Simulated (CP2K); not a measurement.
Consider fluoroethylene carbonate at its PBE geometry (Å).

```xyz
10

F    -1.1361    1.1750   -1.0606
C    -0.5812    0.7630    0.1607
C    -0.6248   -0.7568    0.2435
O     0.6367   -1.1413   -0.3488
C     1.4728   -0.0605   -0.3449
O     2.6130   -0.0669   -0.7068
O     0.8002    1.0635    0.1588
H    -1.0753    1.3224    0.9624
H    -1.4420   -1.1836   -0.3462
H    -0.6633   -1.1148    1.2820
```

Method: CP2K XAS_TDP, all-electron GAPW, PBEh(45%), aug-cc-pVDZ, TDA, GW2X-corrected core level, no relativity.

Q: Where do the C K-edge lines lie, and how strong are they?

Leading lines: C2 293.71 eV, C3 291.66 eV and C5 291.92 eV. The leading line of an atom is its first one with 35 % of the strongest within 2.5 eV of its lowest line over the strength cut. Core ionisation energies at this level: C3 295.30, C5 298.36 and C2 297.44 eV.

The first six lines of each atom with a strength over 0.0015:

| atom | energy (eV) | states | strength, one atom | above the computed threshold |
| --- | --- | --- | --- | --- |
| C2 (bonded to C, F, O and H) | 293.71 | 1 | 0.0666 |  |
|  | 294.33 | 1 | 0.0413 |  |
|  | 294.97 | 1 | 0.0179 |  |
|  | 295.85 | 1 | 0.0054 |  |
|  | 296.10 | 1 | 0.0024 |  |
|  | 296.41 | 1 | 0.0035 |  |
| C3 (bonded to C, O and 2 H) | 291.66 | 1 | 0.0454 |  |
|  | 292.55 | 1 | 0.0138 |  |
|  | 293.12 | 1 | 0.0266 |  |
|  | 293.68 | 1 | 0.0041 |  |
|  | 294.27 | 1 | 0.0038 |  |
|  | 294.65 | 1 | 0.0092 |  |
| C5 (bonded to 3 O) | 291.92 | 1 | 0.0811 |  |
|  | 296.04 | 1 | 0.0043 |  |
|  | 297.50 | 1 | 0.0327 |  |
|  | 297.52 | 1 | 0.0078 |  |
|  | 297.68 | 1 | 0.0056 |  |
|  | 298.07 | 1 | 0.0092 |  |

Lines are vertical, at one geometry, with no vibrational structure. GW2X ionisation energies and lines can be off by 1 to 2 eV either way, and a good line position may hide errors that cancel. These values hold no scalar relativity, about 0.1 eV for C 1s. Rydberg lines, and the discretised continuum above threshold, depend on the basis and the box.

Run time: 36 s on 2 threads of Arm Neoverse V1, shared host (CP2K, core-level spectrum, PBEh(45%), all-electron, C3H3FO3, 10 atoms, basis aug-cc-pVDZ).

[Banner, clock and machine lines of the logs are left out without a mark of their own.]

[Logs are printed without paths, hosts, clocks, repeated set-up lines and the standing remarks that a program may print on its own settings, such as how far it seeks lower states.]

[Hosts, paths, dates, database ids (printed as entryN), source tags and the programs' standing remarks are cut or masked in the printed files.]
